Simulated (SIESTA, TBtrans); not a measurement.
# 1 layer of Rh in Ag(111), on the host's in-plane sites: electron transport, first of a series, part 2 of 2

How does the conductance change along a series of junctions, the first being 1 layer of Rh in Ag(111), on the host's in-plane sites? The current runs along the third cell vector; the first and last atoms are layers of the leads.

SIESTA 5.4.2 and TBtrans 5.4.2; PBE, numerical atomic orbitals (DZP), PseudoDojo norm-conserving files converted to PSML; Green functions with half-infinite leads (the session's first sound run).

So far, conductance (G₀): step 4 (T(E) at 0 V, 15 atoms, case layers 1) 0.632; step 6 (2 layers of Rh in Ag(111), on the host's in-plane sites, case …) 0.531; step 8 (3 layers of Rh in Ag(111), on the host's in-plane sites, case …) 0.660.

## Step 9: The junction at zero bias, 18 atoms, case layers 4

This step: PBE, numerical atomic orbitals (DZP), PseudoDojo norm-conserving files converted to PSML; periodic run of the junction (SIESTA 5.4.2).

System of this step: 4 layers of Rh in Ag(111), on the host's in-plane sites. The cell holds 18 atoms: 14 Ag and 4 Rh. Its edges and angles: a = 2.934 Å, b = 2.934 Å, c = 41.078 Å, α = 90.0°, β = 90.0°, γ = 60.0°. Regions: left electrode layer, 3 atoms (3 Ag); scattering region, 12 atoms (8 Ag and 4 Rh); right electrode layer, 3 atoms (3 Ag). The structure's axis is c.

Changed here: layers 4.

File DEV.fdf:

```
SystemLabel DEV
NumberOfAtoms 18
NumberOfSpecies 2
%block ChemicalSpeciesLabel
  1 47 Ag
  2 45 Rh
%endblock ChemicalSpeciesLabel
LatticeConstant 1.0 Ang
%block LatticeVectors
  2.934493 0.000000 0.000000
  1.467247 2.541346 0.000000
  0.000000 0.000000 41.077597
%endblock LatticeVectors
AtomicCoordinatesFormat Ang
%block AtomicCoordinatesAndAtomicSpecies
  0.000000 0.000000 1.198002 1
  1.467247 0.847115 3.594005 1
  2.934493 1.694230 5.990009 1
  0.000000 0.000000 8.386013 1
  1.467247 0.847115 10.782016 1
  2.934493 1.694230 13.178020 1
  0.000000 0.000000 15.317715 2
  1.467247 0.847115 17.201102 2
  2.934493 1.694230 19.084488 2
  0.000000 0.000000 20.967875 2
  1.467247 0.847115 23.107570 1
  2.934493 1.694230 25.503574 1
  0.000000 0.000000 27.899578 1
  1.467247 0.847115 30.295581 1
  2.934493 1.694230 32.691585 1
  0.000000 0.000000 35.087588 1
  1.467247 0.847115 37.483592 1
  2.934493 1.694230 39.879596 1
%endblock AtomicCoordinatesAndAtomicSpecies
XC.Functional GGA
XC.Authors PBE
PAO.BasisSize DZP
PAO.EnergyShift 0.01 Ry
PAO.SplitNorm 0.15
Mesh.Cutoff 300 Ry
ElectronicTemperature 300 K
Spin non-polarized
MaxSCFIterations 200
SCF.MustConverge true
SCF.DM.Tolerance 0.0001
SCF.H.Tolerance 0.001 eV
SCF.Mixer.Method Pulay
SCF.Mixer.Weight 0.05
SCF.Mixer.History 10
WriteMullikenPop 1
%block kgrid.MonkhorstPack
  10 0 0 0.0
  0 10 0 0.0
  0 0 2 0.0
%endblock kgrid.MonkhorstPack
%block TS.Elecs
  Left
  Right
%endblock TS.Elecs
%block TS.Elec.Left
  HS ELEC.TSHS
  DM-init bulk
  chemical-potential Left
  semi-inf-direction -A3
  electrode-position 1
  bulk true
  Eta 0.0001 eV
  Out-of-core true
  tbt.Out-of-core false
%endblock TS.Elec.Left
%block TS.Elec.Right
  HS ELEC.TSHS
  DM-init bulk
  chemical-potential Right
  semi-inf-direction +A3
  electrode-position end -1
  bulk true
  Eta 0.0001 eV
  Out-of-core true
  tbt.Out-of-core false
%endblock TS.Elec.Right
%block TS.ChemPots
  Left
  Right
%endblock TS.ChemPots
%block TS.ChemPot.Left
  mu V/2
  contour.eq
    begin
      C-Left
      T-Left
    end
%endblock TS.ChemPot.Left
%block TS.Contour.C-Left
  part circle
  from -110.0 eV + V/2 to -10 kT + V/2
  points 40
  method g-legendre
%endblock TS.Contour.C-Left
%block TS.Contour.T-Left
  part tail
  from prev to inf
  points 10
  method g-fermi
%endblock TS.Contour.T-Left
%block TS.ChemPot.Right
  mu -V/2
  contour.eq
    begin
      C-Right
      T-Right
    end
%endblock TS.ChemPot.Right
%block TS.Contour.C-Right
  part circle
  from -110.0 eV - V/2 to -10 kT - V/2
  points 40
  method g-legendre
%endblock TS.Contour.C-Right
%block TS.Contour.T-Right
  part tail
  from prev to inf
  points 10
  method g-fermi
%endblock TS.Contour.T-Right
TS.Elecs.Neglect.Principal true
TS.Contours.Eq.Pole 2.5 eV
%block TS.Contours.nEq
  neq
%endblock TS.Contours.nEq
%block TS.Contour.nEq.neq
  part line
  from -|V|/2 - 5 kT to |V|/2 + 5 kT
  delta 0.02 eV
  method mid-rule
%endblock TS.Contour.nEq.neq
Diag.ParallelOverK true
SaveElectrostaticPotential true
DM.UseSaveDM true
SolutionMethod diagon
TS.HS.Save true
```

The run is started by

```console
> OMP_NUM_THREADS=1 mpirun -n 4 siesta DEV.fdf > s3.scf0.out
```

Elapsed: 3 min, on 4 MPI ranks of Arm Neoverse V1, shared host; peak memory 0.99 GiB.

Counted from each run's Fermi level, the end layer's on-site energies lie 0.018 eV from those of the bulk electrode, a small step on average. The largest force on an atom between the electrode layers is 1.5 eV/Å, so this geometry lies well off its minimum at this level.

## Step 10: T(E) at 0 V, 18 atoms, case layers 4

This step: PBE, numerical atomic orbitals (DZP), PseudoDojo norm-conserving files converted to PSML; Hamiltonian of the periodic cell between leads' self-energies (TBtrans 5.4.2).

File TBT.fdf:

```
TS.Voltage 0 eV
TBT.HS DEV.TSHS
%block TBT.k
  18 0 0 0.0
  0 18 0 0.0
  0 0 1 0.0
%endblock TBT.k
%block TBT.Contour.line
  from -1.02 eV to 1.02 eV
  delta 0.04 eV
  method mid-rule
%endblock TBT.Contour.line
TBT.T.Bulk true
TBT.DOS.Gf true
TBT.T.Eig 0
TBT.Elecs.Eta 0.0001 eV
%include DEV.fdf
```

The run is started by

```console
> OMP_NUM_THREADS=1 mpirun -n 4 tbtrans TBT.fdf > s3.tbt0.out
```

Wall time 60 s (4 MPI ranks); peak memory 0.21 GiB.

One spin. Table of transmission by energy, zero at the Fermi level:

```csv
energy (eV),transmission
-1.000,0.487
-0.920,0.465
-0.800,0.453
-0.720,0.478
-0.680,0.484
-0.600,0.450
-0.520,0.339
-0.440,0.407
-0.360,0.489
-0.320,0.477
-0.240,0.448
-0.160,0.447
-0.040,0.559
0.000,0.528
0.040,0.546
0.160,0.631
0.240,0.549
0.320,0.616
0.440,0.594
0.520,0.667
0.560,0.711
0.600,0.670
0.720,0.588
0.800,0.553
0.920,0.564
1.000,0.589
```

The conductance is 0.547 G0, 14 % under that of the case layers 1. Per area that is a resistance of 0.00176 Ω µm², or 0.575 fΩ m² once the contact resistance of the lead's 0.8113 channels (thermal mean) is taken off.

## Step 11: Self-consistent junction, 0 V, 18 atoms, case layers 5

This step: PBE, numerical atomic orbitals (DZP), PseudoDojo norm-conserving files converted to PSML; periodic run of the junction (SIESTA 5.4.2).

System of this step: 5 layers of Rh in Ag(111), on the host's in-plane sites. The cell holds 18 atoms: 13 Ag and 5 Rh. Its edges and angles: a = 2.934 Å, b = 2.934 Å, c = 40.565 Å, α = 90.0°, β = 90.0°, γ = 60.0°. Regions: left electrode layer, 3 atoms (3 Ag); scattering region, 12 atoms (7 Ag and 5 Rh); right electrode layer, 3 atoms (3 Ag). The structure's axis is c.

Changed here: layers 5.

Edit DEV.fdf of step 9 so:

```diff
@@ -11,3 +11,3 @@
   1.467247 2.541346 0.000000
-  0.000000 0.000000 41.077597
+  0.000000 0.000000 40.564981
 %endblock LatticeVectors
@@ -25,10 +25,10 @@
   0.000000 0.000000 20.967875 2
-  1.467247 0.847115 23.107570 1
-  2.934493 1.694230 25.503574 1
-  0.000000 0.000000 27.899578 1
-  1.467247 0.847115 30.295581 1
-  2.934493 1.694230 32.691585 1
-  0.000000 0.000000 35.087588 1
-  1.467247 0.847115 37.483592 1
-  2.934493 1.694230 39.879596 1
+  1.467247 0.847115 22.851262 2
+  2.934493 1.694230 24.990957 1
+  0.000000 0.000000 27.386961 1
+  1.467247 0.847115 29.782964 1
+  2.934493 1.694230 32.178968 1
+  0.000000 0.000000 34.574972 1
+  1.467247 0.847115 36.970975 1
+  2.934493 1.694230 39.366979 1
 %endblock AtomicCoordinatesAndAtomicSpecies
```

The run is started by

```console
> OMP_NUM_THREADS=1 mpirun -n 4 siesta DEV.fdf > s4.scf0.out
```

Run time: 3.1 min. Hardware: 4 MPI ranks; peak memory 1 GiB.

Counted from each run's Fermi level, the end layer's on-site energies lie 0.015 eV from those of the bulk electrode, a small step on average. The largest force on an atom between the electrode layers is 1.3 eV/Å, so this geometry lies well off its minimum at this level.

## Step 12: Transmission at zero bias, 18 atoms, case layers 5

This step: PBE, numerical atomic orbitals (DZP), PseudoDojo norm-conserving files converted to PSML; Hamiltonian of the periodic cell between leads' self-energies (TBtrans 5.4.2).

TBT.fdf is that of step 10.

The run is started by

```console
> OMP_NUM_THREADS=1 mpirun -n 4 tbtrans TBT.fdf > s4.tbt0.out
```

Wall time 61 s (4 MPI ranks); peak memory 0.22 GiB.

One spin. The transmission by energy, zero at the Fermi level:

```csv
energy (eV),transmission
-1.000,0.389
-0.920,0.404
-0.880,0.442
-0.800,0.476
-0.720,0.502
-0.640,0.467
-0.600,0.444
-0.520,0.484
-0.440,0.527
-0.400,0.574
-0.360,0.565
-0.320,0.564
-0.240,0.517
-0.200,0.543
-0.160,0.539
-0.120,0.455
-0.040,0.502
0.000,0.474
0.040,0.504
0.120,0.626
0.160,0.620
0.240,0.494
0.280,0.514
0.320,0.508
0.360,0.507
0.440,0.514
0.520,0.525
0.600,0.552
0.640,0.576
0.680,0.627
0.720,0.593
0.800,0.579
0.880,0.562
0.920,0.578
1.000,0.561
```

The conductance is 0.498 G0, 21 % under that of the case layers 1. Per area that is a resistance of 0.00193 Ω µm², or 0.745 fΩ m² once the contact resistance of the lead's 0.8113 channels (thermal mean) is taken off.

## Step 13: Self-consistent junction, 0 V, 18 atoms, case layers 6

This step: PBE, numerical atomic orbitals (DZP), PseudoDojo norm-conserving files converted to PSML; periodic run of the junction (SIESTA 5.4.2).

System of this step: 6 layers of Rh in Ag(111), on the host's in-plane sites. The cell holds 18 atoms: 12 Ag and 6 Rh. Cell: a = 2.934 Å, b = 2.934 Å, c = 40.052 Å, α = 90.0°, β = 90.0°, γ = 60.0°. Regions: left electrode layer, 3 atoms (3 Ag); scattering region, 12 atoms (6 Ag and 6 Rh); right electrode layer, 3 atoms (3 Ag). The structure's axis is c.

Changed here: layers 6.

Edit DEV.fdf of step 11 so:

```diff
@@ -11,3 +11,3 @@
   1.467247 2.541346 0.000000
-  0.000000 0.000000 40.564981
+  0.000000 0.000000 40.052364
 %endblock LatticeVectors
@@ -26,9 +26,9 @@
   1.467247 0.847115 22.851262 2
-  2.934493 1.694230 24.990957 1
-  0.000000 0.000000 27.386961 1
-  1.467247 0.847115 29.782964 1
-  2.934493 1.694230 32.178968 1
-  0.000000 0.000000 34.574972 1
-  1.467247 0.847115 36.970975 1
-  2.934493 1.694230 39.366979 1
+  2.934493 1.694230 24.734649 2
+  0.000000 0.000000 26.874344 1
+  1.467247 0.847115 29.270347 1
+  2.934493 1.694230 31.666351 1
+  0.000000 0.000000 34.062355 1
+  1.467247 0.847115 36.458358 1
+  2.934493 1.694230 38.854362 1
 %endblock AtomicCoordinatesAndAtomicSpecies
```

The run is started by

```console
> OMP_NUM_THREADS=1 mpirun -n 4 siesta DEV.fdf > s5.scf0.out
```

The job ended after 3.2 min (4 MPI ranks; peak memory 1 GiB).

Counted from each run's Fermi level, the end layer's on-site energies lie 0.012 eV from those of the bulk electrode, a small step on average. The largest force on an atom between the electrode layers is 1.3 eV/Å, so this geometry lies well off its minimum at this level.

## Step 14: T(E) at 0 V, 18 atoms, case layers 6

This step: PBE, numerical atomic orbitals (DZP), PseudoDojo norm-conserving files converted to PSML; Hamiltonian of the periodic cell between leads' self-energies (TBtrans 5.4.2).

TBT.fdf is that of step 12.

The run is started by

```console
> OMP_NUM_THREADS=1 mpirun -n 4 tbtrans TBT.fdf > s5.tbt0.out
```

Wall time 61 s (4 MPI ranks); peak memory 0.23 GiB.

One spin. The transmission by energy, zero at the Fermi level:

energy (eV), transmission and a bar from the least value:
```
   -1.000      0.351 #
   -0.960      0.337 
   -0.880      0.348 #
   -0.840      0.389 #####
   -0.800      0.357 ##
   -0.720      0.385 ####
   -0.680      0.416 #######
   -0.640      0.392 #####
   -0.560      0.408 #######
   -0.520      0.438 #########
   -0.440      0.443 ##########
   -0.400      0.502 ###############
   -0.360      0.435 #########
   -0.280      0.481 #############
   -0.240      0.568 #####################
   -0.200      0.513 ################
   -0.120      0.536 ##################
   -0.080      0.628 ###########################
   -0.040      0.662 ##############################
    0.000      0.635 ############################
    0.040      0.597 ########################
    0.080      0.645 ############################
    0.120      0.638 ############################
    0.200      0.522 #################
    0.240      0.518 #################
    0.280      0.537 ##################
    0.360      0.461 ###########
    0.400      0.488 ##############
    0.440      0.458 ###########
    0.520      0.509 ################
    0.560      0.523 #################
    0.640      0.562 #####################
    0.680      0.598 ########################
    0.720      0.633 ###########################
    0.800      0.620 ##########################
    0.840      0.608 #########################
    0.880      0.589 #######################
    0.960      0.539 ###################
    1.000      0.545 ###################
```

The conductance is 0.630 G0, within 0.5 % of that of the case layers 1. Per area that is a resistance of 0.00153 Ω µm², or 0.342 fΩ m² once the contact resistance of the lead's 0.8113 channels (thermal mean) is taken off.

## Step 15: The series together

The series side by side:

```csv
case,conductance (G₀)
layers 1,0.6323
layers 2,0.5314
layers 3,0.6599
layers 4,0.5466
layers 5,0.4984
layers 6,0.6298
```

The runs together. The transmission by energy, zero at the Fermi level:

```csv
energy (eV),layers 1,layers 2,layers 3,layers 4,layers 5,layers 6
-1.000,0.483,0.489,0.459,0.487,0.389,0.351
-0.920,0.496,0.546,0.459,0.465,0.404,0.330
-0.880,0.498,0.563,0.454,0.443,0.442,0.348
-0.800,0.496,0.573,0.454,0.453,0.476,0.357
-0.680,0.478,0.571,0.444,0.484,0.513,0.416
-0.600,0.490,0.555,0.439,0.450,0.444,0.375
-0.520,0.472,0.547,0.455,0.339,0.484,0.438
-0.400,0.463,0.540,0.460,0.483,0.574,0.502
-0.280,0.515,0.556,0.556,0.443,0.558,0.481
-0.200,0.530,0.570,0.597,0.454,0.543,0.513
-0.120,0.554,0.576,0.639,0.489,0.455,0.536
0.000,0.667,0.531,0.661,0.528,0.474,0.635
0.120,0.603,0.448,0.635,0.606,0.626,0.638
0.200,0.620,0.383,0.614,0.523,0.528,0.522
0.280,0.633,0.348,0.583,0.612,0.514,0.537
0.400,0.614,0.330,0.656,0.594,0.477,0.488
0.520,0.554,0.457,0.551,0.667,0.525,0.509
0.600,0.570,0.528,0.520,0.670,0.552,0.534
0.680,0.607,0.570,0.547,0.629,0.627,0.598
0.800,0.620,0.609,0.537,0.553,0.579,0.620
0.920,0.608,0.623,0.532,0.564,0.578,0.554
1.000,0.598,0.635,0.553,0.589,0.561,0.545
```

## Step 16: Trend over the series

This step: conductance over a series of junctions (SIESTA post-processed).

The members are gathered to read the trend.

Table of conductance by layers:

```csv
layers,"conductance (G0 = 2e²/h, a cell)"
1.00,0.632
2.00,0.531
3.00,0.660
4.00,0.547
5.00,0.498
6.00,0.630
```

## Step 17: Summary of results

- conductance, layers 1: 0.632 G₀
- conductance, layers 6: 0.630 G₀

What this shows: The conductance goes from 0.632 to 0.630 G0 as the number of layers goes from 1 to 6, not monotonically: its largest value, 0.660 G0, lies at 3 and its least, 0.498 G0, at 5. In the case layers 1 the junction passes 78 % of what the lead's channels allow. The geometry stands as built, unrelaxed; at zero bias the first case bears forces up to 0.69 eV/Å on atoms away from the electrode layers. In the case layers 5 T(E) doesn't run one way near the Fermi level; it lies from 0.47 to 0.58 within 0.08 eV. The transverse mesh and the energy step were not refined, so the conductance is not shown to be converged. The film keeps the host's in-plane lattice and layer stacking, a strained phase that need not be stable. Of the session's 22 records, 8 are not shown: repeated electrode runs and relaxations, cycles of the same form as earlier ones, some side tests of settings, or summaries that rest on unsound runs.

[Logs are printed without paths, hosts, clocks, repeated set-up lines and the standing remarks that a program may print on its own settings, such as how far it seeks lower states.]

[Hosts, paths, dates, database ids (printed as entryN), source tags and the programs' standing remarks are cut or masked in the printed files.]
